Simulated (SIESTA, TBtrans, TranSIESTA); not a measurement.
# 2 layers of 2H-MoTe2 between Pb(111) leads, the lead typed as fcc (relaxed at zero bias, lead layers held): electron transport, part 3 of 6

A study of how the conductance of 2 layers of 2H-MoTe2 between Pb(111) leads, the lead typed as fcc (relaxed at zero bias, lead layers held) changes with the level of theory. The current runs along the third cell vector; the first and last atoms are layers of the leads.

SIESTA 5.4.2, TranSIESTA 5.4.2 and TBtrans 5.4.2; PBE, numerical atomic orbitals (DZP), PseudoDojo norm-conserving files converted to PSML; other levels are named step by step (the session's first sound run).

So far. Step 3 (One principal layer of the lead): SIESTA lists orbital radii in bohr. The longest on the lead's atoms, 7.64 bohr, is 4.04 Å, so two such orbitals overlap up to 8.09 Å; the nearest atoms of layers two apart are 11.80 Å apart. The projectors of the pseudopotentials let the Hamiltonian reach a little farther than the overlap. Step 4 (The junction at zero bias, case PBE, DZP): The open region is not held to a fixed charge; it ends 0.0058 electron over neutrality, which is small.

## (5) T(E) at 0 V, case PBE, DZP

This step: PBE, numerical atomic orbitals (DZP), PseudoDojo norm-conserving files converted to PSML; open system by non-equilibrium Green functions (TBtrans 5.4.2).

T(E) comes from the Green function of the saved Hamiltonian with both leads attached, energy by energy.

Contents of TBT.fdf:

```
TS.Voltage 0 eV
%block TBT.k
  14 0 0 0.0
  0 14 0 0.0
  0 0 1 0.0
%endblock TBT.k
%block TBT.Contour.line
  from -1.02 eV to 1.02 eV
  delta 0.04 eV
  method mid-rule
%endblock TBT.Contour.line
TBT.T.Bulk true
TBT.DOS.Gf true
TBT.T.Eig 0
TBT.Elecs.Eta 0.0001 eV
%include DEV.fdf
```

Command:

```
> OMP_NUM_THREADS=1 mpirun -n 4 tbtrans TBT.fdf > dzp.tbt0.out
```

What it wrote:

```text
[set-up: chosen lines alone; mixer, timer, moment and ruler lines and repeats of a warning are left out throughout]
                           *  WELCOME TO TBtrans  *
reinit: Reading from file TBT.fdf
reinit: System Label: DEV
tbt: Number of transport k-points = 100
tbt: Electronic temperature (reference)             =  300.0000 K
tbt: No applied bias
tbt:           >> Electrodes <<
tbt: >> Left
tbt:   Chemical shift                               =    0.000000 eV
tbt:   Electronic temperature                       =  300.000000 K
tbt:   Electrode self-energy imaginary Eta          =  0.1000E-03 eV
tbt: >> Right
tbt:   Chemical shift                               =    0.000000 eV
tbt:   Electronic temperature                       =  300.000000 K
tbt:   Electrode self-energy imaginary Eta          =  0.1000E-03 eV
ts:              >> TBtrans contour <<
 Left principal cell is perfect!
 Right principal cell is perfect!
Region (13): [A]-device
  [ 4 -- 16 ]
  [ 1 -- 3 ]
  [ 4 -- 5 ]
  [ 17 -- 19 ]
  [ 15 -- 16 ]
Region (6): [TRI] device region
tbt: [memory] sum of electrode and sparse: 6.842 MB
tbt: Estimated file size of DEV.TBT.nc: 6.759 MB
[...]
Currents (ensure entire Fermi function window):
Left -> Right, V [V] / I [A]:  0.00000     V /  0.00000     A
Left -> Right, V [V] / P [W]:  0.00000     V /  0.00000     W
```

Elapsed: 31 s, on 4 MPI ranks of Arm Neoverse V1, shared host; peak memory 0.18 GiB.

This step gave:

| Quantity | Value |
| --- | --- |
| transmission at the Fermi level | 0.02195 |
| open channels of the lead | 1.229 |
| conductance | 0.02312 G₀ |
| conductance per area | 1.64e13 S/m² |
| thermopower | -37.58 μV/K |

One spin. Transmission against energy, zero at the Fermi level:

energy (eV), transmission and a bar:
```
   -1.000      0.086 ####
   -0.960      0.022 #
   -0.880      0.065 ###
   -0.840      0.041 ##
   -0.800      0.047 ##
   -0.720      0.042 ##
   -0.680      0.029 #
   -0.640      0.019 #
   -0.560      0.009 
   -0.520      0.008 
   -0.440      0.008 
   -0.400      0.008 
   -0.360      0.008 
   -0.280      0.009 
   -0.240      0.010 
   -0.200      0.011 
   -0.120      0.014 
   -0.080      0.016 
   -0.040      0.019 #
    0.000      0.022 #
    0.040      0.027 #
    0.080      0.034 #
    0.120      0.044 ##
    0.200      0.081 ####
    0.240      0.116 #####
    0.280      0.197 #########
    0.360      0.237 ###########
    0.400      0.272 #############
    0.440      0.337 ################
    0.520      0.521 #########################
    0.560      0.515 #########################
    0.640      0.603 #############################
    0.680      0.553 ###########################
    0.720      0.593 #############################
    0.800      0.623 ##############################
    0.840      0.618 ##############################
    0.880      0.622 ##############################
    0.960      0.528 #########################
    1.000      0.551 ##########################
```

At the mean Fermi level; k in fractions of b1, b2. Transmission by k, the first 40 of 100 rows:

```
      k1         k2    weight         t
 -0.4286  -3.97e-17    0.0102  0.005103
 -0.3571  -4.71e-18    0.0102  0.004881
 -0.2857  -3.45e-18    0.0102   0.01729
 -0.2143  -1.99e-17    0.0102   0.01866
 -0.1429  -1.73e-18    0.0102  0.007461
-0.07143  -8.63e-19    0.0102  0.002461
       0          0  0.005102   6.61e-4
     0.5   3.29e-17  0.005102  3.49e-12
 -0.4286    0.07143    0.0102  0.002358
 -0.3571    0.07143    0.0102   0.01363
 -0.2857    0.07143    0.0102   0.02731
 -0.2143    0.07143    0.0102  0.004783
 -0.1429    0.07143    0.0102   0.01345
-0.07143    0.07143    0.0102  0.006838
       0    0.07143    0.0102  0.002461
 0.07143    0.07143    0.0102  0.002462
  0.1429    0.07143    0.0102   0.00684
  0.2143    0.07143    0.0102   0.01346
  0.2857    0.07143    0.0102  0.004784
  0.3571    0.07143    0.0102   0.02733
  0.4286    0.07143    0.0102   0.01363
     0.5    0.07143    0.0102  0.002359
 -0.4286     0.1429    0.0102  5.12e-11
 -0.3571     0.1429    0.0102   0.01598
 -0.2857     0.1429    0.0102   0.08332
 -0.2143     0.1429    0.0102   0.07072
 -0.1429     0.1429    0.0102   0.03301
-0.07143     0.1429    0.0102   0.01345
       0     0.1429    0.0102  0.007461
 0.07143     0.1429    0.0102   0.00684
  0.1429     0.1429    0.0102  0.007463
  0.2143     0.1429    0.0102   0.01346
  0.2857     0.1429    0.0102   0.03303
  0.3571     0.1429    0.0102   0.07076
  0.4286     0.1429    0.0102   0.08336
     0.5     0.1429    0.0102   0.01599
 -0.4286     0.2143    0.0102  0.009663
 -0.3571     0.2143    0.0102  0.009663
 -0.2857     0.2143    0.0102  0.003106
 -0.2143     0.2143    0.0102   0.07779
```

Mulliken DOS an atom, one spin over height of the atomic layer and energy from the Fermi level.

Values in states/eV, 22 rows by 13 columns, each cell a mean:
```
0.27 0.28 0.28 0.27 1.08 0.24 0.24 1.07 0.28 0.28 0.29 0.27 0.30
0.30 0.31 0.33 0.29 1.60 0.28 0.28 1.59 0.29 0.33 0.31 0.29 0.28
0.32 0.30 0.36 0.27 1.55 0.26 0.26 1.56 0.27 0.35 0.29 0.31 0.31
0.28 0.25 0.32 0.20 1.07 0.19 0.19 1.07 0.20 0.32 0.25 0.27 0.29
0.30 0.29 0.35 0.20 1.09 0.19 0.19 1.09 0.20 0.35 0.29 0.29 0.30
0.33 0.29 0.36 0.19 1.21 0.21 0.21 1.21 0.19 0.36 0.29 0.33 0.31
0.27 0.26 0.36 0.15 0.96 0.15 0.15 0.96 0.15 0.36 0.26 0.28 0.29
0.28 0.26 0.38 0.14 0.79 0.11 0.11 0.77 0.13 0.38 0.26 0.28 0.25
0.27 0.25 0.35 0.09 0.32 0.06 0.06 0.32 0.10 0.35 0.25 0.27 0.24
0.24 0.21 0.31 0.07 0.19 0.03 0.03 0.20 0.07 0.31 0.21 0.25 0.25
0.24 0.21 0.30 0.06 0.14 0.02 0.02 0.15 0.06 0.30 0.21 0.25 0.27
0.22 0.21 0.29 0.05 0.12 0.02 0.02 0.12 0.05 0.29 0.21 0.23 0.24
0.21 0.20 0.27 0.05 0.10 0.02 0.02 0.10 0.05 0.28 0.20 0.22 0.24
0.20 0.21 0.27 0.05 0.09 0.01 0.01 0.09 0.05 0.27 0.21 0.21 0.25
0.24 0.22 0.29 0.05 0.08 0.02 0.02 0.08 0.05 0.28 0.22 0.24 0.31
0.24 0.22 0.28 0.05 0.08 0.03 0.03 0.08 0.05 0.28 0.22 0.25 0.31
0.24 0.24 0.27 0.05 0.16 0.11 0.11 0.16 0.05 0.28 0.23 0.24 0.31
0.24 0.26 0.27 0.05 0.10 0.04 0.04 0.10 0.05 0.27 0.26 0.24 0.28
0.33 0.40 0.32 0.06 0.19 0.07 0.07 0.19 0.06 0.33 0.41 0.34 0.30
0.18 0.22 0.22 0.06 0.20 0.08 0.08 0.20 0.06 0.22 0.22 0.19 0.20
0.18 0.22 0.21 0.08 0.29 0.04 0.04 0.28 0.08 0.21 0.21 0.18 0.19
0.21 0.25 0.27 0.19 0.87 0.16 0.15 0.86 0.19 0.27 0.25 0.21 0.20
```
Columns: height of the atomic layer (Å) from 10.1 to 40.8 (not evenly spaced); rows upwards: energy from the Fermi level (eV) from -1 to 1.

One spin. Open channels of the lead against energy, zero at the Fermi level:

energy (eV), open channels of the lead and a bar from the least value:
```
   -1.000       1.05 
   -0.960       1.05 
   -0.880       1.05 
   -0.840       1.05 
   -0.800       1.05 
   -0.720       1.14 ######
   -0.680       1.20 #########
   -0.640       1.23 ###########
   -0.560       1.29 ###############
   -0.520       1.29 ###############
   -0.440       1.26 #############
   -0.400       1.26 #############
   -0.360       1.26 #############
   -0.280       1.11 ####
   -0.240       1.17 #######
   -0.200       1.17 ########
   -0.120       1.23 ###########
   -0.080       1.23 ###########
   -0.040       1.23 ###########
    0.000       1.23 ###########
    0.040       1.29 ###############
    0.080       1.29 ###############
    0.120       1.26 #############
    0.200       1.26 #############
    0.240       1.26 #############
    0.280       1.26 #############
    0.360       1.35 ###################
    0.400       1.35 ###################
    0.440       1.38 #####################
    0.520       1.44 ########################
    0.560       1.44 ########################
    0.640       1.38 #####################
    0.680       1.32 #################
    0.720       1.32 #################
    0.800       1.41 ######################
    0.840       1.41 ######################
    0.880       1.47 ##########################
    0.960       1.54 ##############################
    1.000       1.54 ##############################
```

One spin; device region. The density of states, device by energy, zero at the Fermi level; read off at these points:

```
energy (eV)  density of states, device (states/eV)
     -1.000                                   6.90
     -0.920                                   1.96
     -0.880                                   2.52
     -0.800                                   2.28
     -0.720                                   3.75
     -0.640                                   2.35
     -0.600                                   2.12
     -0.520                                   2.13
     -0.440                                   2.08
     -0.360                                   2.13
     -0.320                                   2.15
     -0.240                                   1.91
     -0.160                                   1.94
     -0.120                                   1.97
     -0.040                                   2.06
      0.000                                   2.10
      0.040                                   2.26
      0.120                                   2.33
      0.160                                   2.40
      0.240                                   2.86
      0.320                                   3.26
      0.360                                   5.79
      0.440                                   5.48
      0.520                                   6.60
      0.600                                   4.19
      0.640                                   6.68
      0.720                                   4.75
      0.800                                   6.66
      0.840                                   7.44
      0.880                                   6.59
      0.920                                   5.36
      1.000                                   4.80
```

The conductance is 0.0231 G0. The thermopower is negative, since T(E) rises through the Fermi level. By hand: With G0 = 2e²/h = 77.48 µS, G = 0.0231 × 77.48 µS = 1.79 µS, a resistance of 558 kΩ a cell. Mott's formula S = −(π²k²T/3e) d ln T/dE has the factor 7.33 µV/K × eV at 300 K; T(−0.05 eV) = 0.01789 and T(+0.05 eV) = 0.02884 give a slope of 4.77 per eV and S ≈ -35.0 µV/K, against -37.6 from the full integral. Per area that is a resistance of 0.0612 Ω µm². The largest transmission lies at k = (0.43, 0.14), 0.083.

## (6) The junction at zero bias, case periodic cell

This step: PBE, numerical atomic orbitals (DZP), PseudoDojo norm-conserving files converted to PSML; periodic run of the junction (SIESTA 5.4.2).

Changed here: periodic cell. A periodic run needs no contour and no self-energies in its cycle; at zero bias it agrees with the open one where the leads screen well.

Contents of DEV.fdf:

```
SystemLabel DEV
NumberOfAtoms 19
NumberOfSpecies 3
%block ChemicalSpeciesLabel
  1 82 Pb
  2 52 Te
  3 42 Mo
%endblock ChemicalSpeciesLabel
LatticeConstant 1.0 Ang
%block LatticeVectors
  3.556747 0.000000 0.000000
  1.778374 3.080233 0.000000
  0.000000 0.000000 50.988862
%endblock LatticeVectors
AtomicCoordinatesFormat Ang
%block AtomicCoordinatesAndAtomicSpecies
  0.000000 0.000000 1.452036 1
  1.778374 1.026744 4.356108 1
  3.556747 2.053489 7.260180 1
  -0.000000 0.000001 10.132516 1
  1.778373 1.026744 12.981368 1
  3.556746 2.053487 15.762594 1
  0.000013 -0.000008 18.842474 2
  1.778365 1.026726 20.670051 3
  0.000000 -0.000015 22.490302 2
  1.778342 1.026725 25.599525 2
  0.000011 0.000007 27.419048 3
  1.778369 1.026742 29.246797 2
  3.556748 2.053489 32.323790 1
  0.000001 0.000000 35.107317 1
  1.778374 1.026744 37.957495 1
  3.556748 2.053489 40.848150 1
  0.000000 0.000000 43.728683 1
  1.778374 1.026744 46.632754 1
  3.556747 2.053489 49.536826 1
%endblock AtomicCoordinatesAndAtomicSpecies
XC.Functional GGA
XC.Authors PBE
PAO.BasisSize DZP
PAO.EnergyShift 0.01 Ry
PAO.SplitNorm 0.15
Mesh.Cutoff 300 Ry
ElectronicTemperature 300 K
Spin non-polarized
MaxSCFIterations 200
SCF.MustConverge true
SCF.DM.Tolerance 0.0001
SCF.H.Tolerance 0.001 eV
SCF.Mixer.Method Pulay
SCF.Mixer.Weight 0.05
SCF.Mixer.History 10
WriteMullikenPop 1
%block kgrid.MonkhorstPack
  8 0 0 0.0
  0 8 0 0.0
  0 0 2 0.0
%endblock kgrid.MonkhorstPack
%block TS.Elecs
  Left
  Right
%endblock TS.Elecs
%block TS.Elec.Left
  HS ELEC.TSHS
  DM-init bulk
  chemical-potential Left
  semi-inf-direction -A3
  electrode-position 1
  bulk true
  Eta 0.0001 eV
  Out-of-core true
  tbt.Out-of-core false
%endblock TS.Elec.Left
%block TS.Elec.Right
  HS ELEC.TSHS
  DM-init bulk
  chemical-potential Right
  semi-inf-direction +A3
  electrode-position end -1
  bulk true
  Eta 0.0001 eV
  Out-of-core true
  tbt.Out-of-core false
%endblock TS.Elec.Right
%block TS.ChemPots
  Left
  Right
%endblock TS.ChemPots
%block TS.ChemPot.Left
  mu V/2
  contour.eq
    begin
      C-Left
      T-Left
    end
%endblock TS.ChemPot.Left
%block TS.Contour.C-Left
  part circle
  from -80.0 eV + V/2 to -10 kT + V/2
  points 40
  method g-legendre
%endblock TS.Contour.C-Left
%block TS.Contour.T-Left
  part tail
  from prev to inf
  points 10
  method g-fermi
%endblock TS.Contour.T-Left
%block TS.ChemPot.Right
  mu -V/2
  contour.eq
    begin
      C-Right
      T-Right
    end
%endblock TS.ChemPot.Right
%block TS.Contour.C-Right
  part circle
  from -80.0 eV - V/2 to -10 kT - V/2
  points 40
  method g-legendre
%endblock TS.Contour.C-Right
%block TS.Contour.T-Right
  part tail
  from prev to inf
  points 10
  method g-fermi
%endblock TS.Contour.T-Right
TS.Elecs.Neglect.Principal true
TS.Contours.Eq.Pole 2.5 eV
%block TS.Contours.nEq
  neq
%endblock TS.Contours.nEq
%block TS.Contour.nEq.neq
  part line
  from -|V|/2 - 5 kT to |V|/2 + 5 kT
  delta 0.02 eV
  method mid-rule
%endblock TS.Contour.nEq.neq
Diag.ParallelOverK true
SaveElectrostaticPotential true
DM.UseSaveDM true
SolutionMethod diagon
TS.HS.Save true
```

Command:

```
> OMP_NUM_THREADS=1 mpirun -n 4 siesta DEV.fdf > periodic.scf0.out
```

What it wrote:

```text
[...]
initatomlists: Number of atoms, orbitals, and projectors:     19   344   342
siesta: k-grid: Number of k-points = 77
Attempting to read DM from file... Failed...
InitMesh: MESH = 36 x 36 x 540 = 699840
[...]
iscf     Eharris(eV)        E_KS(eV)     FreeEng(eV)     dDmax    Ef(eV) dHmax(eV)
[...]
scf:   27   -40120.141448   -40120.141446   -40120.167955  0.000083 -3.113351  0.001572
   scf:   28   -40120.141447   -40120.141446   -40120.167956  0.000030 -3.113407  0.001406
   scf:   29   -40120.141446   -40120.141446   -40120.167956  0.000004 -3.113408  0.001792
   scf:   30   -40120.141448   -40120.141447   -40120.167956  0.000049 -3.113504  0.000753
[...]
SCF Convergence by DM+H criterion
max |DM_out - DM_in|         :     0.0000494692
max |H_out - H_in|      (eV) :     0.0007526850
SCF cycle converged after 30 iterations
siesta:         Total =  -40120.141447
siesta:         Fermi =      -3.113504
Job completed
```

Run time: 2.4 min. Hardware: 4 MPI ranks; peak memory 1.2 GiB.

Counted from each run's Fermi level, the end layer's on-site energies lie 0.010 eV from those of the bulk electrode, a small step on average.

## (7) T(E) at 0 V, case periodic cell

This step: PBE, numerical atomic orbitals (DZP), PseudoDojo norm-conserving files converted to PSML; Hamiltonian of the periodic cell between leads' self-energies (TBtrans 5.4.2).

Changes to TBT.fdf since step 5:

```diff
@@ -1,2 +1,3 @@
 TS.Voltage 0 eV
+TBT.HS DEV.TSHS
 %block TBT.k
```

Command:

```
> OMP_NUM_THREADS=1 mpirun -n 4 tbtrans TBT.fdf > periodic.tbt0.out
```

What it wrote:

```text
[set-up: chosen lines alone; mixer, timer, moment and ruler lines and repeats of a warning are left out throughout]
                           *  WELCOME TO TBtrans  *
reinit: Reading from file TBT.fdf
reinit: System Label: DEV
tbt: Number of transport k-points = 100
tbt: Electronic temperature (reference)             =  300.0000 K
tbt: No applied bias
tbt:           >> Electrodes <<
tbt: >> Left
tbt:   Chemical shift                               =    0.000000 eV
tbt:   Electronic temperature                       =  300.000000 K
[...]
tbt:   Electronic temperature                       =  300.000000 K
tbt:   Electrode self-energy imaginary Eta          =  0.1000E-03 eV
ts:              >> TBtrans contour <<
 Left principal cell is perfect!
 Right principal cell is perfect!
Region (13): [A]-device
  [ 4 -- 16 ]
  [ 1 -- 3 ]
  [ 4 -- 5 ]
  [ 17 -- 19 ]
  [ 15 -- 16 ]
Region (6): [TRI] device region
tbt: [memory] sum of electrode and sparse: 6.842 MB
tbt: Estimated file size of DEV.TBT.nc: 6.759 MB
[...]
Currents (ensure entire Fermi function window):
Left -> Right, V [V] / I [A]:  0.00000     V /  0.00000     A
Left -> Right, V [V] / P [W]:  0.00000     V /  0.00000     W
```

Run time: 31 s. Hardware: 4 MPI ranks; peak memory 0.2 GiB.

One spin. The transmission by energy, zero at the Fermi level:

energy (eV), transmission and a bar:
```
   -1.000      0.030 #
   -0.920      0.022 #
   -0.800      0.039 #
   -0.720      0.049 ##
   -0.600      0.013 
   -0.520      0.008 
   -0.440      0.008 
   -0.320      0.008 
   -0.240      0.010 
   -0.160      0.012 
   -0.040      0.017 
    0.000      0.020 #
    0.040      0.025 #
    0.160      0.052 ##
    0.240      0.101 ####
    0.320      0.199 #########
    0.440      0.320 ###############
    0.520      0.476 ######################
    0.600      0.505 ########################
    0.720      0.586 ############################
    0.800      0.638 ##############################
    0.920      0.563 ##########################
    1.000      0.553 ##########################
```

The conductance is 0.0214 G0, 7.4 % under that of the case PBE, DZP. The thermopower is negative, since T(E) rises through the Fermi level. Per area that is a resistance of 0.0661 Ω µm².

## (8) The junction at zero bias, case basis TZP

This step: PBE, numerical atomic orbitals (TZP), PseudoDojo norm-conserving files converted to PSML; open system by non-equilibrium Green functions (TranSIESTA 5.4.2).

Changed here: basis TZP. A smaller basis is cheaper as a rule and a larger one more complete; the conductance shows what that is worth. The electrode was run again at this level first.

Changes to DEV.fdf since step 6:

```diff
@@ -38,3 +38,3 @@
 XC.Authors PBE
-PAO.BasisSize DZP
+PAO.BasisSize TZP
 PAO.EnergyShift 0.01 Ry
@@ -46,4 +46,6 @@
 SCF.MustConverge true
-SCF.DM.Tolerance 0.0001
-SCF.H.Tolerance 0.001 eV
+SCF.DM.Tolerance 0.002
+SCF.H.Tolerance 0.03 eV
+TS.SCF.DM.Tolerance 0.0001
+TS.SCF.H.Tolerance 2.205e-04 Ry
 SCF.Mixer.Method Pulay
@@ -141,3 +143,5 @@
 DM.UseSaveDM true
-SolutionMethod diagon
-TS.HS.Save true
+SolutionMethod transiesta
+TS.Voltage 0 eV
+TS.SCF.dQ.Converge false
+TS.Contours.nEq.Eta 0.005 eV
```

Command:

```
> OMP_NUM_THREADS=1 mpirun -n 4 siesta DEV.fdf > tzp.scf0.out
```

What it wrote:

```text
[...]
initatomlists: Number of atoms, orbitals, and projectors:     19   424   342
siesta: k-grid: Number of k-points = 77
ts: Voltage                                         =    0.0000 Volts
Attempting to read DM, EDM from TSDE file... Failed...
Attempting to read DM from file... Failed...
InitMesh: MESH = 36 x 36 x 540 = 699840
[...]
iscf     Eharris(eV)        E_KS(eV)     FreeEng(eV)     dDmax    Ef(eV) dHmax(eV)
[...]
ts-scf:   36   -43385.862689   -43385.859205   -43385.859205  0.000313 -3.652814  0.022021
[...]
ts-scf:   38   -43385.841270   -43385.849106   -43385.849106  0.000550 -3.652814  0.006824
ts-q:   189.432    41.386     0.585    41.386     0.601  0.508E-02
ts-scf:   39   -43385.845744   -43385.847427   -43385.847427  0.000070 -3.652814  0.001501
[...]
SCF Convergence by DM+H criterion
max |DM_out - DM_in|         :     0.0000701764
max |H_out - H_in|      (eV) :     0.0015014382
     Q(TS) - Q(dev)          :     0.0050845830
SCF cycle converged after 39 iterations
Total charge                  [Q]  :    274.00508
Excess charge                [dQ]  :  5.08458E-03
siesta:         Total =  -40121.132352
siesta:         Fermi =      -3.652814
Job completed
```

Run time: 7.4 min. Hardware: 4 MPI ranks; peak memory 1.4 GiB.

The open region is not held to a fixed charge; it ends 0.0051 electron over neutrality, which is small.

[end of part 3 of 6]

[Logs are printed without paths, hosts, clocks, repeated set-up lines and the standing remarks that a program may print on its own settings, such as how far it seeks lower states.]

[Hosts, paths, dates, database ids (printed as entryN), source tags and the programs' standing remarks are cut or masked in the printed files.]

[The hand estimate by Mott's formula is printed only where it lies within 25 % of the full integral.]
